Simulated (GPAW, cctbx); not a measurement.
## What do these deviations say about the bonding?

CoAg2, P6/mmm (no. 191), a = 4.5873 Å, b = 4.5873 Å, c = 2.6581 Å, α = 90.00°, β = 90.00°, γ = 120.00°.

| atom | mult. | x | y | z |
| --- | --- | --- | --- | --- |
| Ag1 | 2 | 2/3 | 1/3 | 1/2 |
| Co1 | 1 | 0 | 0 | 0 |

The cell comes from substitution in a known structure type and wasn't matched to any measured phase.

Absolute values of the static structure factors of the conventional cell from DFT (PBE, GPAW) against free spherical atoms, in electrons:

```
hkl  d (Å)  free atoms  crystal
100  3.973       18.73    18.48
001  2.658       56.15    55.81
110  2.294       94.37    94.15
101  2.209       56.58    56.48
200  1.986       15.83    15.66
111  1.736       48.05    47.88
201  1.591       48.81    48.81
210  1.502       14.13    14.08
002  1.329       72.78    72.91
300  1.324       72.62    72.73
```

**Question.** Which way does charge move, and which reflections show it best?

Project each element's phase sum on the total phase. |F| rises if density moves to atoms that scatter in phase and falls if it moves to atoms that scatter against it; the rule is for low angles, since changes of shape take over beyond. Where all elements are in phase the terms compete, and the compactness of the donor's and the acceptor's density matters too.

| hkl | Ag in phase | Co in phase | change (e) | (%) |
| --- | --- | --- | --- | --- |
| 100 | +1.0 | -1.0 | -0.24 | -1.3 |
| 001 | +2.0 | -1.0 | -0.35 | -0.6 |
| 110 | +2.0 | +1.0 | -0.22 | -0.2 |
| 101 | +1.0 | +1.0 | -0.10 | -0.2 |
| 200 | +1.0 | -1.0 | -0.18 | -1.1 |
| 111 | +2.0 | -1.0 | -0.16 | -0.3 |
| 201 | +1.0 | +1.0 | 0.00 | 0.0 |
| 210 | +1.0 | -1.0 | -0.06 | -0.4 |

Low-angle reflections that set elements apart and change by more than 0.05 e: 100, 001, 200 and 111. The signs fit a gain of density on Co and a loss on Ag. The best witness is 100, -1.3 %, where Co enters with -1.0. The real-space density agrees: Voronoi charges Ag +0.09, Co -0.18 e. The shortest bond, Ag–Ag, has Δρ = +0.03 e/Å³ at its midpoint. Limits: a ferromagnetic start is the only order tried, and the real ground state may be antiferromagnetic or insulating.

What the underlying runs cost (CoAg2), on shared hosts:

| program | run | level | atoms | k-mesh | cutoff | hardware | wall time |
| --- | --- | --- | --- | --- | --- | --- | --- |
| GPAW | relaxation | PBE, spin-polarised | 3 | 7×5×5 | 570 eV | 4 MPI ranks of Arm Neoverse N1 | 2.5 min |
| GPAW | SCF and density | PBE, spin-polarised | 3 | 9×6×6 | 450 eV | 4 MPI ranks of Arm Neoverse N1 | 36 s |
| cctbx | structure factors | – | – | – | – | 1 thread of Arm Neoverse N1 | 0.41 s |

Each time is that of one step. Some steps read the files of earlier runs, which need not all be listed here.

[Outputs are excerpts: Python notices, other lines and further rows are left out; steps that failed or that the build refused (PBEsol, TPSS) are not shown.]

[Logs are printed without paths, hosts, clocks, repeated set-up lines and the standing remarks that a program may print on its own settings, such as how far it seeks lower states.]
